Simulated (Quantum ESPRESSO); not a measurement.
# MoSi2N4, 2 layers, AA stacking: a series in the field along the normal, part 3 of 4

What law, if any, do the results for MoSi2N4, 2 layers, AA stacking follow against the field along the normal?

Quantum ESPRESSO 7.5; plane-wave DFT, PBE, GBRV ultrasoft pseudopotentials.

So far. Step 2 (Relaxing cell and ions of the reference):  The last row is no step: it is a fresh SCF in the final cell with a new plane-wave basis, +4 meV from the row before.

**5. Band structure, 0 V/Å**

Bands along a path place the edges.

m0.bands.in

```
&control
  prefix = 'm0.bands'
  outdir = './out'
  pseudo_dir = './pseudo'
  calculation = 'bands'
  tefield = .true.
  dipfield = .true.
/
&system
  ibrav = 0
  nat = 14
  ntyp = 3
  ecutwfc = 40
  ecutrho = 200
  occupations = 'smearing'
  smearing = 'fd'
  degauss = 0.002
  edir = 3
  emaxpos = 0.97
  eopreg = 0.04
  eamp = 0.0
  nbnd = 48
/
&electrons
  conv_thr = 1e-07
  mixing_beta = 0.4
  electron_maxstep = 120
  mixing_mode = 'local-TF'
/
ATOMIC_SPECIES
  N   14.0070  n_pbe_v1.2.uspp.F.UPF
  Si  28.0850  si_pbe_v1.uspp.F.UPF
  Mo  95.9500  mo_pbe_v1.uspp.F.UPF
CELL_PARAMETERS angstrom
  2.88647547400000 0.00000000000000 0.00000000000000
  -1.44323773700000 2.49976108800000 0.00000000000000
  0.00000000000000 0.00000000000000 33.92358123400000
ATOMIC_POSITIONS crystal
  N   0.000000000000 0.000000000000 0.240983146900
  Si  0.333333333300 0.666666666700 0.256424891600
  N   0.333333333300 0.666666666700 0.308056985300
  Mo  0.000000000000 0.000000000000 0.344981453300
  N   0.333333333300 0.666666666700 0.381911361400
  Si  0.333333333300 0.666666666700 0.433545434200
  N   0.000000000000 0.000000000000 0.448964141900
  N   0.000000000000 0.000000000000 0.551035858100
  Si  0.333333333300 0.666666666700 0.566454565800
  N   0.333333333300 0.666666666700 0.618088638600
  Mo  0.000000000000 0.000000000000 0.655018546700
  N   0.333333333300 0.666666666700 0.691943014700
  Si  0.333333333300 0.666666666700 0.743575108400
  N   0.000000000000 0.000000000000 0.759016853100
K_POINTS crystal_b
4
  0.0000000000 0.0000000000 0.0000000000 10
  0.5000000000 0.0000000000 0.0000000000 10
  0.3333333333 0.3333333333 0.0000000000 10
  0.0000000000 0.0000000000 0.0000000000 1
```

On the command line:

```
cp -r out/m0.scf.save out/m0.bands.save
cp out/m0.scf.xml out/m0.bands.xml
OMP_NUM_THREADS=1 mpirun -n 4 pw.x -nk 4 -in m0.bands.in > m0.bands.out
```

What it wrote:

```text
[banner, memory and clock lines left out]
Program PWSCF v.7.5 starts

          URL

     Presently no symmetry can be used with electric field

     Atomic positions and unit cell read from directory:
     ./out/m0.bands.save/

     G-vector sticks info

     bravais-lattice index     =            0
     lattice parameter (alat)  =       5.4546  a.u.
     unit-cell volume          =    1651.8274 (a.u.)^3
     number of atoms/cell      =           14
     number of atomic types    =            3
     number of electrons       =        84.00
     number of Kohn-Sham states=           48
     kinetic-energy cutoff     =      40.0000  Ry
     charge density cutoff     =     200.0000  Ry
     Exchange-correlation= SLA  PW   PBE  PBE
                           (   1   4   3   4   0   0   0)

     celldm(1)=   5.454648  celldm(2)=   0.000000  celldm(3)=   0.000000
     celldm(4)=   0.000000  celldm(5)=   0.000000  celldm(6)=   0.000000

     crystal axes: (cart. coord. in units of alat)
               a(1) = (   1.000000   0.000000   0.000000 )
               a(2) = (  -0.500000   0.866025   0.000000 )
               a(3) = (   0.000000   0.000000  11.752596 )

     reciprocal axes: (cart. coord. in units 2 pi/alat)
               b(1) = (  1.000000  0.577350 -0.000000 )
               b(2) = (  0.000000  1.154701  0.000000 )
               b(3) = (  0.000000 -0.000000  0.085088 )

     PseudoPot. # 1 for N  read from file:
     ./pseudo/n_pbe_v1.2.uspp.F.UPF
     Pseudo is Ultrasoft + core correction, Zval =  5.0
     Generated by new atomic code, or converted to UPF format
     Using radial grid of  729 points,  4 beta functions with:
                l(1) =   0
                l(2) =   0
                l(3) =   1
                l(4) =   1
     Q(r) pseudized with  8 coefficients,  rinner =    0.900   0.900   0.900

     PseudoPot. # 2 for Si read from file:
     ./pseudo/si_pbe_v1.uspp.F.UPF
     Pseudo is Ultrasoft + core correction, Zval =  4.0
     Generated by new atomic code, or converted to UPF format
     Using radial grid of  899 points,  6 beta functions with:
                l(1) =   0
                l(2) =   0
                l(3) =   1
                l(4) =   1
                l(5) =   2
                l(6) =   2
     Q(r) pseudized with  8 coefficients,  rinner =    0.900   0.900   0.900
                                                       0.900   0.900

     PseudoPot. # 3 for Mo read from file:
     ./pseudo/mo_pbe_v1.uspp.F.UPF
     Pseudo is Ultrasoft + core correction, Zval = 14.0
     Generated by new atomic code, or converted to UPF format
     Using radial grid of  889 points,  6 beta functions with:
                l(1) =   0
                l(2) =   0
                l(3) =   1
                l(4) =   1
                l(5) =   2
                l(6) =   2
     Q(r) pseudized with  6 coefficients,  rinner =    1.000   1.000   1.000
                                                       1.000   1.000

     atomic species   valence    mass     pseudopotential
     N                 5.00    14.00700     N ( 1.00)
     Si                4.00    28.08500     Si( 1.00)
     Mo               14.00    95.95000     Mo( 1.00)

     No symmetry found

   Cartesian axes

     site n.     atom                  positions (alat units)
         1        N      tau(   1) = (   0.0000000   0.0000000   2.8321777  )
         2        Si     tau(   2) = (  -0.0000000   0.5773503   3.0136583  )
         3        N      tau(   3) = (  -0.0000000   0.5773503   3.6204694  )
         4        Mo     tau(   4) = (   0.0000000   0.0000000   4.0544278  )
         5        N      tau(   5) = (  -0.0000000   0.5773503   4.4884501  )
         6        Si     tau(   6) = (  -0.0000000   0.5773503   5.0952845  )
         7        N      tau(   7) = (   0.0000000   0.0000000   5.2764944  )
         8        N      tau(   8) = (   0.0000000   0.0000000   6.4761020  )
         9        Si     tau(   9) = (  -0.0000000   0.5773503   6.6573119  )
        10        N      tau(  10) = (  -0.0000000   0.5773503   7.2641463  )
        11        Mo     tau(  11) = (   0.0000000   0.0000000   7.6981686  )
        12        N      tau(  12) = (  -0.0000000   0.5773503   8.1321270  )
        13        Si     tau(  13) = (  -0.0000000   0.5773503   8.7389381  )
        14        N      tau(  14) = (   0.0000000   0.0000000   8.9204187  )

     number of k points=    31  Fermi-Dirac smearing, width (Ry)=  0.0020
                       cart. coord. in units 2pi/alat
        k(    1) = (   0.0000000   0.0000000   0.0000000), wk =   0.0645161
        k(    2) = (   0.0500000   0.0288675   0.0000000), wk =   0.0645161
        k(    3) = (   0.1000000   0.0577350   0.0000000), wk =   0.0645161
        k(    4) = (   0.1500000   0.0866025   0.0000000), wk =   0.0645161
        k(    5) = (   0.2000000   0.1154701   0.0000000), wk =   0.0645161
        k(    6) = (   0.2500000   0.1443376   0.0000000), wk =   0.0645161
        k(    7) = (   0.3000000   0.1732051   0.0000000), wk =   0.0645161
        k(    8) = (   0.3500000   0.2020726   0.0000000), wk =   0.0645161
        k(    9) = (   0.4000000   0.2309401   0.0000000), wk =   0.0645161
        k(   10) = (   0.4500000   0.2598076   0.0000000), wk =   0.0645161
        k(   11) = (   0.5000000   0.2886751   0.0000000), wk =   0.0645161
        k(   12) = (   0.4833333   0.3175426   0.0000000), wk =   0.0645161
        k(   13) = (   0.4666667   0.3464102   0.0000000), wk =   0.0645161
        k(   14) = (   0.4500000   0.3752777   0.0000000), wk =   0.0645161
        k(   15) = (   0.4333333   0.4041452   0.0000000), wk =   0.0645161
        k(   16) = (   0.4166667   0.4330127   0.0000000), wk =   0.0645161
        k(   17) = (   0.4000000   0.4618802   0.0000000), wk =   0.0645161
        k(   18) = (   0.3833333   0.4907477   0.0000000), wk =   0.0645161
        k(   19) = (   0.3666667   0.5196152   0.0000000), wk =   0.0645161
        k(   20) = (   0.3500000   0.5484828   0.0000000), wk =   0.0645161
        k(   21) = (   0.3333333   0.5773503   0.0000000), wk =   0.0645161
        k(   22) = (   0.3000000   0.5196152   0.0000000), wk =   0.0645161
        k(   23) = (   0.2666667   0.4618802   0.0000000), wk =   0.0645161
        k(   24) = (   0.2333333   0.4041452   0.0000000), wk =   0.0645161
        k(   25) = (   0.2000000   0.3464102   0.0000000), wk =   0.0645161
        k(   26) = (   0.1666667   0.2886751   0.0000000), wk =   0.0645161
        k(   27) = (   0.1333333   0.2309401   0.0000000), wk =   0.0645161
        k(   28) = (   0.1000000   0.1732051   0.0000000), wk =   0.0645161
[...]
-4.9766  -4.9515  -4.7899  -4.7659  -2.2266  -2.2162  -2.1199  -2.1090
    -1.4860  -1.4703  -0.9382  -0.9128  -0.9058  -0.8858  -0.1390  -0.1191
     1.0667   1.1234   1.8037   1.8371   2.4919   2.6469   2.9059   3.0475
     3.9856   3.9959   7.3796   7.3822   8.1879   8.2691   8.2890   8.3485

          k = 0.4000 0.4619 0.0000 (  7018 PWs)   bands (ev):

   -56.3809 -56.3805 -31.0555 -31.0551 -30.6276 -30.6272 -30.3959 -30.3955
   -11.2136 -11.1854 -11.1841 -11.1830 -10.0411 -10.0399  -9.9008  -9.8996
    -4.8343  -4.8093  -4.6622  -4.6388  -2.5680  -2.5548  -2.4518  -2.4393
    -1.4011  -1.3843  -1.0638  -1.0504  -0.8438  -0.8203  -0.1614  -0.1364
     1.0091   1.0697   1.5013   1.5215   2.5020   2.6677   3.0541   3.1897
     4.0709   4.0795   7.2113   7.2123   8.1781   8.2375   8.4408   8.4998

          k = 0.3833 0.4907 0.0000 (  7024 PWs)   bands (ev):

   -56.3785 -56.3781 -31.0205 -31.0201 -30.6862 -30.6858 -30.3921 -30.3917
   -11.1421 -11.1135 -11.1125 -11.1116 -10.0422 -10.0412  -9.8824  -9.8814
    -4.6781  -4.6532  -4.5175  -4.4948  -2.9123  -2.8959  -2.8104  -2.7965
    -1.2990  -1.2817  -1.1985  -1.1894  -0.7310  -0.7086  -0.1148  -0.0886
     0.9278   0.9917   1.1860   1.2001   2.5254   2.6955   3.1757   3.3070
     4.1640   4.1705   7.0378   7.0384   8.1260   8.1751   8.5941   8.6455

          k = 0.3667 0.5196 0.0000 (  7028 PWs)   bands (ev):

   -56.3765 -56.3761 -30.9840 -30.9836 -30.7422 -30.7419 -30.3888 -30.3884
   -11.0771 -11.0484 -11.0474 -11.0464 -10.0475 -10.0467  -9.8702  -9.8695
    -4.5199  -4.4953  -4.3637  -4.3413  -3.2293  -3.2104  -3.1362  -3.1215
    -1.3100  -1.3029  -1.2135  -1.1964  -0.5946  -0.5718  -0.0305  -0.0068
     0.8295   0.8925   0.8955   0.9105   2.5522   2.7243   3.2645   3.3929
     4.2533   4.2578   6.8837   6.8841   8.0759   8.1193   8.7312   8.7737

          k = 0.3500 0.5485 0.0000 (  7044 PWs)   bands (ev):

   -56.3752 -56.3748 -30.9511 -30.9507 -30.7883 -30.7879 -30.3866 -30.3862
   -11.0290 -11.0005 -10.9989 -10.9976 -10.0547 -10.0541  -9.8644  -9.8639
    -4.3871  -4.3630  -4.2224  -4.1999  -3.4789  -3.4590  -3.3798  -3.3641
    -1.3820  -1.3759  -1.1538  -1.1373  -0.4774  -0.4525   0.0588   0.0772
     0.6731   0.6806   0.7390   0.8115   2.5742   2.7474   3.3180   3.4447
     4.3210   4.3238   6.7751   6.7755   8.0432   8.0838   8.8335   8.8681

          k = 0.3333 0.5774 0.0000 (  7074 PWs)   bands (ev):

   -56.3747 -56.3743 -30.9358 -30.9355 -30.8084 -30.8080 -30.3858 -30.3854
   -11.0101 -10.9817 -10.9798 -10.9783 -10.0586 -10.0581  -9.8632  -9.8627
    -4.3328  -4.3090  -4.1566  -4.1336  -3.5834  -3.5638  -3.4737  -3.4574
    -1.4068  -1.4009  -1.1294  -1.1134  -0.4338  -0.4072   0.1031   0.1175
     0.5918   0.5969   0.6929   0.7697   2.5832   2.7568   3.3358   3.4618
     4.3469   4.3491   6.7356   6.7360   8.0323   8.0720   8.8730   8.9043

          k = 0.3000 0.5196 0.0000 (  7042 PWs)   bands (ev):

   -56.3771 -56.3767 -30.9718 -30.9714 -30.7503 -30.7499 -30.3897 -30.3893
   -11.1049 -11.0758 -11.0754 -11.0747 -10.0339 -10.0330  -9.8645  -9.8637
    -4.4391  -4.4150  -4.2793  -4.2570  -3.2874  -3.2680  -3.1953  -3.1803
    -1.3078  -1.3013  -1.2725  -1.2535  -0.4633  -0.4428  -0.0784  -0.0509
     0.8141   0.8270   0.8844   0.9480   2.5375   2.7090   3.2676   3.3963
     4.2435   4.2486   6.8794   6.8807   8.0710   8.1123   8.7357   8.7726

          k = 0.2667 0.4619 0.0000 (  7052 PWs)   bands (ev):

   -56.3849 -56.3845 -30.9961 -30.9957 -30.6545 -30.6541 -30.4024 -30.4020
   -11.3928 -11.3643 -11.3636 -11.3632  -9.9699  -9.9678  -9.8821  -9.8802
    -4.4402  -4.4173  -4.2642  -4.2422  -2.7574  -2.7404  -2.6690  -2.6556
    -1.6099  -1.5855  -1.0378  -1.0285  -0.3960  -0.3595  -0.3583  -0.3454
     1.1620   1.1952   1.2535   1.3078   2.4166   2.5769   3.0788   3.2149
     4.0068   4.0200   7.1603   7.1670   8.1666   8.2063   8.4942   8.5225

          k = 0.2333 0.4041 0.0000 (  7025 PWs)   bands (ev):

   -56.3985 -56.3982 -30.9709 -30.9705 -30.5568 -30.5564 -30.4245 -30.4241
   -11.8166 -11.7910 -11.7859 -11.7815  -9.9595  -9.9561  -9.9067  -9.9037
    -4.1968  -4.1772  -3.9762  -3.9548  -2.1394  -2.1238  -2.0940  -2.0817
    -1.8910  -1.8620  -0.8571  -0.8137  -0.4609  -0.4442  -0.2079  -0.1991
     1.3937   1.4726   1.6408   1.6971   2.3151   2.4412   2.8107   2.9552
     3.7541   3.7754   7.3418   7.3562   8.2638   8.2881   8.2895   8.3030

          k = 0.2000 0.3464 0.0000 (  7077 PWs)   bands (ev):

   -56.4174 -56.4170 -30.8931 -30.8927 -30.4658 -30.4654 -30.4549 -30.4545
   -12.3008 -12.2783 -12.2619 -12.2530 -10.1191 -10.1144  -9.8678  -9.8635
    -3.7638  -3.7498  -3.4436  -3.4235  -2.1288  -2.0887  -1.4678  -1.4524
    -1.4288  -1.4215  -1.0433  -0.9760  -0.0856  -0.0776   0.0097   0.0158
     1.4486   1.5958   1.9860   2.0585   2.2634   2.3391   2.5261   2.6690
     3.5900   3.6109   7.3510   7.3705   8.1009   8.1078   8.2922   8.3117

          k = 0.1667 0.2887 0.0000 (  7063 PWs)   bands (ev):

   -56.4398 -56.4394 -30.7708 -30.7704 -30.4911 -30.4907 -30.3858 -30.3854
   -12.7832 -12.7620 -12.7315 -12.7197 -10.3465 -10.3406  -9.8547  -9.8492
    -3.3403  -3.3312  -2.7276  -2.7104  -2.0903  -2.0384  -1.1810  -1.0930
    -0.8596  -0.8503  -0.7773  -0.7691   0.0441   0.0534   0.5731   0.5774
     1.3869   1.5870   2.0849   2.1530   2.1845   2.3718   2.3888   2.4097
     3.6228   3.6329   7.3073   7.3302   7.9135   7.9303   8.1860   8.2108

          k = 0.1333 0.2309 0.0000 (  7069 PWs)   bands (ev):

   -56.4635 -56.4631 -30.6206 -30.6202 -30.5293 -30.5289 -30.3193 -30.3189
   -13.2195 -13.1989 -13.1545 -13.1409 -10.6069 -10.5999  -9.8614  -9.8546
    -3.2499  -3.2311  -1.9223  -1.9095  -1.6132  -1.5609  -1.1946  -1.0834
    -0.3663  -0.3614  -0.1470  -0.1383   0.2663   0.2769   1.1406   1.1434
     1.2455   1.4729   1.8173   1.8626   2.0229   2.2100   2.5562   2.6029
     3.8644   3.8660   7.3230   7.3529   7.7269   7.7548   8.0110   8.0484

          k = 0.1000 0.1732 0.0000 (  7121 PWs)   bands (ev):

   -56.4858 -56.4854 -30.5651 -30.5647 -30.4648 -30.4644 -30.2677 -30.2673
   -13.5815 -13.5611 -13.5045 -13.4898 -10.8608 -10.8530  -9.8797  -9.8717
    -3.4143  -3.3844  -1.4219  -1.3448  -0.8624  -0.7978  -0.7725  -0.7160
     0.0642   0.0673   0.3638   0.3723   0.5500   0.5596   1.0695   1.3087
     1.4801   1.5237   1.6612   1.6634   1.9499   2.1161   2.6763   2.7492
     4.2063   4.2109   7.3732   7.4224   7.6152   7.6338   7.8670   7.9105

          k = 0.0667 0.1155 0.0000 (  7169 PWs)   bands (ev):

   -56.5040 -56.5036 -30.5944 -30.5940 -30.3285 -30.3281 -30.2311 -30.2307
   -13.8510 -13.8307 -13.7646 -13.7491 -11.0723 -11.0640  -9.9010  -9.8920
    -3.6252  -3.5895  -1.3386  -1.2010  -0.0778  -0.0175   0.0256   0.0535
     0.4752   0.4792   0.7162   0.7251   0.7707   0.7787   0.9119   1.1615
     1.2102   1.2419   1.9970   2.0716   2.0735   2.1421   2.6938   2.7949
     4.5026   4.5235   7.4258   7.4814   7.6273   7.6297   7.8265   7.8628

          k = 0.0333 0.0577 0.0000 (  7175 PWs)   bands (ev):

   -56.5159 -56.5156 -30.6135 -30.6131 -30.2353 -30.2350 -30.2094 -30.2090
   -14.0169 -13.9966 -13.9244 -13.9084 -11.2121 -11.2035  -9.9175  -9.9078
    -3.7837  -3.7455  -1.3097  -1.1441   0.4668   0.5427   0.6959   0.7157
     0.7414   0.7501   0.7825   0.9175   0.9245   0.9355   0.9628   1.0670
     1.1210   1.1254   2.1489   2.2662   2.3150   2.3157   2.5830   2.7191
     4.6497   4.6933   7.5666   7.5926   7.6670   7.6675   7.9015   7.9175

          k = 0.0000 0.0000 0.0000 (  7209 PWs)   bands (ev):

   -56.5201 -56.5197 -30.6201 -30.6197 -30.2022 -30.2022 -30.2018 -30.2018
   -14.0728 -14.0526 -13.9782 -13.9621 -11.2610 -11.2523  -9.9237  -9.9138
    -3.8416  -3.8027  -1.3012  -1.1263   0.6318   0.7485   0.7485   0.7504
     0.7504   0.9656   0.9809   0.9809   0.9882   0.9882   1.1244   1.1244
     1.1293   1.1293   2.3414   2.3908   2.3908   2.3914   2.3914   2.6033
     4.6777   4.7323   7.6816   7.6816   7.6821   7.6821   7.9740   7.9740

     XML data file, pseudopotentials, collected wavefunctions

                                        0.00s GPU  (     436 calls)
[key lines of the parts left out:]
Dipole field         -0.0000 Ry au,
```

Run time: 59 s. Hardware: 4 MPI ranks of Arm Neoverse V2, shared host; peak memory 0.49 GiB; 3.9 min of CPU time.

Numbers from this step:

| Property | Result |
| --- | --- |
| gap by band count | 2.003 eV |

Band numbers count within the set of bands kept for display. Electronic bands along the path, in eV, zero at the highest filled level of the SCF mesh; v1 is the highest filled band, c1 the lowest empty one:

```tsv
point	v4	v3	v2	v1	c1	c2	c3	c4
Γ	-2.34	-2.13	-0.05	0.00	2.95	2.95	2.95	2.95
halfway	-2.35	-2.21	-0.95	-0.95	2.66	2.72	2.86	2.86
M	-1.79	-1.79	-0.97	-0.96	2.46	2.56	2.86	2.97
halfway	-1.83	-1.68	-0.75	-0.74	2.65	2.65	3.46	3.54
K	-1.40	-1.27	-0.39	-0.38	2.00	2.00	3.30	3.34
halfway	-2.34	-2.32	-1.11	-1.10	2.58	2.60	3.18	3.20
Γ	-2.34	-2.13	-0.05	0.00	2.95	2.95	2.95	2.95
```

Along this path the valence top lies at Γ and the conduction bottom at K.

(Part 3 of 4 ends here.)

[Logs are printed without paths, hosts, clocks, repeated set-up lines and the standing remarks that a program may print on its own settings, such as how far it seeks lower states.]

[Hosts, paths, dates, database ids (printed as entryN), source tags and the programs' standing remarks are cut or masked in the printed files.]

[Maps of the electrostatic potential energy from the unnamed code leave out the sawtooth potential of an applied field or a dipole correction, so their vacuum need not be flat; planar profiles and work functions include it.]
